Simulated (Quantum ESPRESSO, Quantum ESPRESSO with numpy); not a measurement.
# Band extrema and thermoelectric coefficients of GeBr2 (invented, CdI2 type), part 7 of 7

Aim: where do the bands of GeBr2 (invented, CdI2 type) have their extrema, how heavy are electrons and holes, and what Seebeck coefficient follows?

Quantum ESPRESSO 7.5; DFT LDA, scalar-relativistic, plane waves, PseudoDojo norm-conserving pseudopotentials.

So far. Step 6 (Bands along a path): The path shows a direct gap of 1.85 eV (valence top at A, conduction bottom at A). Step 9 (Effective masses): The refined gap is 1.853 eV, within a few meV of the value on the ground-state mesh.

## (10) Boltzmann transport at constant relaxation time (continued)

Rigid bands, constant relaxation time; rows that the mesh does not resolve are left out; y agrees with x. Transport, by row, the first 40 of 48 rows:

| T (K) | doping (cm^-3, + holes) | mu - E_VBM (eV) | S x (uV/K) | S z (uV/K) | sigma/tau x (1/(Ω m s)) | sigma/tau z (1/(Ω m s)) | kappa_e/tau x (W/(m K s)) | kappa_e/tau z (W/(m K s)) | S² sigma/tau x (W/(m K² s)) | S² sigma/tau z (W/(m K² s)) | R_H, B along z (cm³/C) | Lorenz number (1e-8 V²/K²) | conductivity mass (m_e) | minority/majority carriers | mean S with tau ~ 1/DOS (uV/K) |
| --- | --- | --- | --- | --- | --- | --- | --- | --- | --- | --- | --- | --- | --- | --- | --- |
| 300 | -1.00e21 | 2.414 | -20 | -55.8 | 5.98e19 | 5.00e18 | 4.51e14 | 5.12e13 | 2.40e10 | 1.56e10 | -0.00452 | 2.55 | 0.678 | 2.90e-42 | 13.9 |
| 300 | -3.00e20 | 2.169 | -38.9 | -14.3 | 2.42e19 | 3.20e18 | 1.76e14 | 2.15e13 | 3.67e10 | 6.52e8 | -0.0196 | 2.41 | 0.491 | 1.20e-37 | -4.2 |
| 300 | -1.00e20 | 2.027 | -62.5 | -50 | 9.55e18 | 1.74e18 | 6.64e13 | 1.14e13 | 3.73e10 | 4.36e9 | -0.0613 | 2.3 | 0.405 | 9.10e-35 | -27.6 |
| 300 | -3.00e19 | 1.931 | -116.5 | -107.4 | 3.14e18 | 6.50e17 | 2.01e13 | 3.91e12 | 4.26e10 | 7.50e9 | -0.207 | 2.12 | 0.366 | 1.20e-32 | -73.9 |
| 300 | -1.00e19 | 1.879 | -189.4 | -180.5 | 1.09e18 | 2.35e17 | 6.47e12 | 1.31e12 | 3.90e10 | 7.66e9 | -0.623 | 1.97 | 0.351 | 2.80e-31 | -141.6 |
| 300 | -3.00e18 | 1.839 | -283.9 | -274.9 | 3.31e17 | 7.31e16 | 1.90e12 | 3.92e11 | 2.67e10 | 5.52e9 | -2.08 | 1.9 | 0.345 | 4.40e-30 | -232.2 |
| 300 | -1.00e18 | 1.808 | -375.7 | -366.6 | 1.11e17 | 2.46e16 | 6.29e11 | 1.30e11 | 1.56e10 | 3.31e9 | -6.25 | 1.88 | 0.343 | 4.40e-29 | -322.4 |
| 300 | -1.00e17 | 1.747 | -572.8 | -563.6 | 1.11e16 | 2.48e15 | 6.27e10 | 1.30e10 | 3.64e9 | 7.86e8 | -62.5 | 1.87 | 0.343 | 4.60e-27 | -518.7 |
| 300 | 1.00e17 | 0.1791 | 902.3 | 836 | 2.11e15 | 3.44e15 | 1.34e10 | 2.10e10 | 1.72e9 | 2.40e9 | 58.8 | 2.08 | 1.1 | 4.60e-27 | 760.3 |
| 300 | 1.00e18 | 0.1195 | 703.9 | 637.7 | 2.11e16 | 3.44e16 | 1.34e11 | 2.10e11 | 1.04e10 | 1.40e10 | 5.88 | 2.08 | 1.1 | 4.60e-29 | 562.1 |
| 300 | 3.00e18 | 0.091 | 609.3 | 543.4 | 6.34e16 | 1.03e17 | 4.02e11 | 6.28e11 | 2.35e10 | 3.04e10 | 1.96 | 2.08 | 1.1 | 5.10e-30 | 468 |
| 300 | 1.00e19 | 0.0594 | 505.7 | 440.9 | 2.12e17 | 3.42e17 | 1.34e12 | 2.08e12 | 5.43e10 | 6.64e10 | 0.585 | 2.07 | 1.1 | 4.50e-31 | 366.2 |
| 300 | 3.00e19 | 0.0298 | 411.5 | 349.6 | 6.47e17 | 1.01e18 | 4.03e12 | 6.13e12 | 1.10e11 | 1.24e11 | 0.193 | 2.05 | 1.1 | 4.80e-32 | 276.9 |
| 300 | 1.00e20 | -0.0051 | 309 | 255.5 | 2.26e18 | 3.27e18 | 1.36e13 | 1.94e13 | 2.15e11 | 2.13e11 | 0.0562 | 2 | 1.09 | 3.70e-33 | 190.5 |
| 300 | 3.00e20 | -0.0424 | 217 | 178.1 | 7.28e18 | 9.20e18 | 4.26e13 | 5.28e13 | 3.43e11 | 2.92e11 | 0.0175 | 1.94 | 1.07 | 2.90e-34 | 132.3 |
| 300 | 1.00e21 | -0.0989 | 124.3 | 101.1 | 2.60e19 | 2.71e19 | 1.61e14 | 1.60e14 | 4.02e11 | 2.77e11 | 0.00436 | 2.03 | 1.07 | 9.90e-36 | 77.5 |
| 600 | -1.00e21 | 2.398 | -44.8 | -115.3 | 5.91e19 | 6.45e18 | 8.89e14 | 1.48e14 | 1.19e11 | 8.56e10 | -0.00441 | 2.57 | 0.678 | 3.10e-21 | 8.6 |
| 600 | -3.00e20 | 2.155 | -74.7 | -40.6 | 2.36e19 | 2.96e18 | 3.24e14 | 4.16e13 | 1.32e11 | 4.90e9 | -0.0195 | 2.29 | 0.506 | 1.10e-18 | -20.5 |
| 600 | -1.00e20 | 2.008 | -120.2 | -93.6 | 9.10e18 | 1.55e18 | 1.19e14 | 1.69e13 | 1.32e11 | 1.35e10 | -0.0612 | 2.16 | 0.428 | 5.80e-17 | -61.1 |
| 600 | -3.00e19 | 1.9 | -196.4 | -175.2 | 2.94e18 | 5.61e17 | 3.60e13 | 5.57e12 | 1.14e11 | 1.72e10 | -0.207 | 2 | 0.393 | 1.60e-15 | -135.5 |
| 600 | -1.00e19 | 1.827 | -281.2 | -261.6 | 1.01e18 | 1.99e17 | 1.19e13 | 1.90e12 | 7.97e10 | 1.36e10 | -0.623 | 1.93 | 0.382 | 1.90e-14 | -219 |
| 600 | -3.00e18 | 1.759 | -381.3 | -362.1 | 3.05e17 | 6.10e16 | 3.55e12 | 5.73e11 | 4.44e10 | 8.00e9 | -2.08 | 1.91 | 0.378 | 2.40e-13 | -318.3 |
| 600 | -1.00e18 | 1.701 | -474.8 | -455.9 | 1.02e17 | 2.05e16 | 1.18e12 | 1.91e11 | 2.30e10 | 4.25e9 | -6.24 | 1.9 | 0.377 | 2.20e-12 | -411.6 |
| 600 | -1.00e17 | 1.581 | -672.8 | -653.8 | 1.02e16 | 2.05e15 | 1.18e11 | 1.92e10 | 4.62e9 | 8.78e8 | -62.4 | 1.89 | 0.376 | 2.20e-10 | -609.4 |
| 600 | 1.00e17 | 0.4324 | 982.6 | 942.3 | 2.46e15 | 2.65e15 | 2.52e10 | 2.49e10 | 2.37e9 | 2.36e9 | 36.2 | 1.66 | 1.12 | 2.30e-10 | 894.8 |
| 600 | 1.00e18 | 0.3133 | 784.2 | 743.9 | 2.46e16 | 2.65e16 | 2.52e11 | 2.49e11 | 1.51e10 | 1.47e10 | 3.61 | 1.66 | 1.12 | 2.30e-12 | 696.5 |
| 600 | 3.00e18 | 0.2564 | 689.5 | 649.2 | 7.37e16 | 7.96e16 | 7.57e11 | 7.46e11 | 3.50e10 | 3.35e10 | 1.2 | 1.66 | 1.12 | 2.50e-13 | 601.9 |
| 600 | 1.00e19 | 0.194 | 585.8 | 545.7 | 2.46e17 | 2.65e17 | 2.53e12 | 2.49e12 | 8.44e10 | 7.89e10 | 0.361 | 1.66 | 1.12 | 2.20e-14 | 498.6 |
| 600 | 3.00e19 | 0.1366 | 491.2 | 451.5 | 7.38e17 | 7.92e17 | 7.59e12 | 7.43e12 | 1.78e11 | 1.61e11 | 0.12 | 1.66 | 1.12 | 2.50e-15 | 405.1 |
| 600 | 1.00e20 | 0.0724 | 387.8 | 349.4 | 2.47e18 | 2.61e18 | 2.54e13 | 2.45e13 | 3.72e11 | 3.19e11 | 0.0352 | 1.66 | 1.12 | 2.10e-16 | 305.4 |
| 600 | 3.00e20 | 0.0101 | 294.2 | 258.8 | 7.50e18 | 7.62e18 | 7.72e13 | 7.19e13 | 6.49e11 | 5.10e11 | 0.0111 | 1.67 | 1.12 | 2.10e-17 | 220.3 |
| 600 | 1.00e21 | -0.0699 | 194.9 | 165.5 | 2.53e19 | 2.34e19 | 2.65e14 | 2.28e14 | 9.62e11 | 6.41e11 | 0.00268 | 1.71 | 1.14 | 1.40e-18 | 138.1 |
| 900 | -1.00e21 | 2.376 | -69.7 | -155.9 | 5.74e19 | 7.93e18 | 1.26e15 | 2.63e14 | 2.79e11 | 1.93e11 | -0.00432 | 2.52 | 0.689 | 4.60e-14 | 0.8 |
| 900 | -3.00e20 | 2.133 | -109.2 | -94 | 2.25e19 | 2.84e18 | 4.51e14 | 8.41e13 | 2.68e11 | 2.51e10 | -0.0192 | 2.29 | 0.53 | 3.50e-12 | -39.2 |
| 900 | -1.00e20 | 1.975 | -168.7 | -139.8 | 8.52e18 | 1.33e18 | 1.62e14 | 2.61e13 | 2.43e11 | 2.60e10 | -0.0608 | 2.12 | 0.46 | 8.10e-11 | -95.6 |
| 900 | -3.00e19 | 1.848 | -254.7 | -226.4 | 2.72e18 | 4.67e17 | 4.96e13 | 7.73e12 | 1.76e11 | 2.40e10 | -0.206 | 2.01 | 0.43 | 1.40e-9 | -181.4 |
| 900 | -1.00e19 | 1.752 | -343.5 | -315.8 | 9.24e17 | 1.64e17 | 1.66e13 | 2.57e12 | 1.09e11 | 1.63e10 | -0.62 | 1.97 | 0.42 | 1.40e-8 | -270 |
| 900 | -3.00e18 | 1.655 | -445.1 | -417.6 | 2.79e17 | 5.00e16 | 4.98e12 | 7.71e11 | 5.53e10 | 8.72e9 | -2.07 | 1.96 | 0.417 | 1.70e-7 | -371.5 |
| 900 | -1.00e18 | 1.568 | -539.1 | -511.7 | 9.33e16 | 1.68e16 | 1.66e12 | 2.57e11 | 2.71e10 | 4.39e9 | -6.21 | 1.95 | 0.416 | 1.50e-6 | -465.5 |
| 900 | -1.00e17 | 1.389 | -737.1 | -709.4 | 9.34e15 | 1.68e15 | 1.68e11 | 2.76e10 | 5.08e9 | 8.45e8 | -62.1 | 1.99 | 0.415 | 1.60e-4 | -663.6 |

Mean of the diagonal. Seebeck coefficient against p-type doping:

| p-type doping (cm^-3) | 300 K (μV/K) | 600 K (μV/K) | 900 K (μV/K) |
| --- | --- | --- | --- |
| 1.0e17 | 880 | 969 | 1010 |
| 1.0e18 | 682 | 771 | 813 |
| 3.0e18 | 587 | 676 | 718 |
| 1.0e19 | 484 | 572 | 615 |
| 3.0e19 | 391 | 478 | 520 |
| 1.0e20 | 291 | 375 | 416 |
| 3.0e20 | 204 | 282 | 323 |
| 1.0e21 | 117 | 185 | 221 |

The density of states has structure finer than the step of the table below, so its rows give means over 0.1 eV, whole bins alone (the curve runs from -1.5 to 3.34 eV). Peaks (eV: height): -0.64: 3.29, -0.24: 3.49, 3.26: 3.82.

Table of density of states by energy, zero at the valence-band maximum; means over each step:

```
energy (eV)  density of states (states/eV/cell)
       -1.4                               0.976
       -1.3                               0.200
       -1.2                              0.0965
       -1.1                               0.365
       -1.0                               0.578
       -0.9                               0.726
       -0.8                                1.08
       -0.7                                1.92
       -0.6                                2.85
       -0.5                                2.52
       -0.4                                2.64
       -0.3                                3.09
       -0.2                                2.60
       -0.1                                1.39
        0.0                               0.149
        0.1                                   0
        0.2                                   0
        0.3                                   0
        0.4                                   0
        0.5                                   0
        0.6                                   0
        0.7                                   0
        0.8                                   0
        0.9                                   0
        1.0                                   0
        1.1                                   0
        1.2                                   0
        1.3                                   0
        1.4                                   0
        1.5                                   0
        1.6                                   0
        1.7                                   0
        1.8                              4.5e-4
        1.9                              0.0291
        2.0                              0.0662
        2.1                               0.112
        2.2                               0.181
        2.3                               0.235
        2.4                               0.289
        2.5                               0.565
        2.6                               0.735
        2.7                                1.06
        2.8                                1.35
        2.9                                1.53
        3.0                                1.81
        3.1                                2.39
        3.2                                3.27
```

Settings: bands on 18×18×8 points, 1515 star functions (5 a point), sums on 90×90×50; no shift of the gap.

The thermal density-of-states mass of electrons, 0.39 mₑ, agrees with 0.37 mₑ from the curvature and the valley count.

## (11) Results

```
gap                                                      : 1.853 eV, direct
valence-band maximum                                     : A
conduction-band minimum                                  : A
electron masses (mₑ)                                     : 0.234, 0.234, 0.957
hole masses (mₑ)                                         : 0.481, 3.97, 3.98
Seebeck coefficient at 300 K, n-type 1e19 cm⁻³ (x, y, z) : -189, -189, -180 µV/K
Seebeck coefficient at 300 K, p-type 1e19 cm⁻³ (x, y, z) : 506, 506, 441 µV/K
```

What this shows: GeBr2 (invented, CdI2 type) has a direct gap of 1.85 eV at this level, from A to A, with conductivity masses of 0.31 mₑ (from the curvature) for electrons and 1.2 mₑ for holes. The conduction valley is strongly anisotropic: its heaviest mass is 4.1 times its lightest. At 1e20 cm⁻³ and 300 K the power factor over τ is larger for holes, by a factor of 8.1; equal relaxation times are assumed, which favours heavy bands. Between 1e17 and 1e18 cm⁻³ the Seebeck coefficient of holes falls by 198 µV/K, the (k/e) ln 10 = 198 µV/K a decade of a non-degenerate gas. Semilocal functionals usually give gaps that are too small, and light masses that are too light along with them. Spin–orbit coupling is left out, which can shift and split bands of the heavier elements. The structure was built on a prototype and is not known to exist; its stability against other structures was not tested. If the crystal is layered, the relaxed spacing and all that follows from it lack the dispersion forces that bind the layers.

Measured cost of this study's runs, whether or not they are used above (Quantum ESPRESSO's pw.x, LDA, GeBr2, 3 atoms, cutoff 78 Ry), all on 4 MPI ranks of Arm Neoverse V2, shared host:

| run | k-mesh | dense mesh | runs | wall time |
| --- | --- | --- | --- | --- |
| SCF | 6×6×4 | – | 1 | 9.1 s |
| cell relaxation | 9×9×4 | – | 1 | 5.5 min |
| SCF | 9×9×4 | – | 1 | 24 s |
| states at fixed density | 18×18×8 | 18×18×8 | 1 | 86 s |
| bands at fixed density | – | – | 4 | 6.2 to 80 s each |

Each time is that of one step. Some steps read the files of earlier runs, which need not all be listed here.

[Launcher and loader lines and one remark on files are left out of these logs.]

[Logs are printed without paths, hosts, clocks, repeated set-up lines and the standing remarks that a program may print on its own settings, such as how far it seeks lower states.]

[Hosts, paths, dates, database ids (printed as entryN), source tags and the programs' standing remarks are cut or masked in the printed files.]
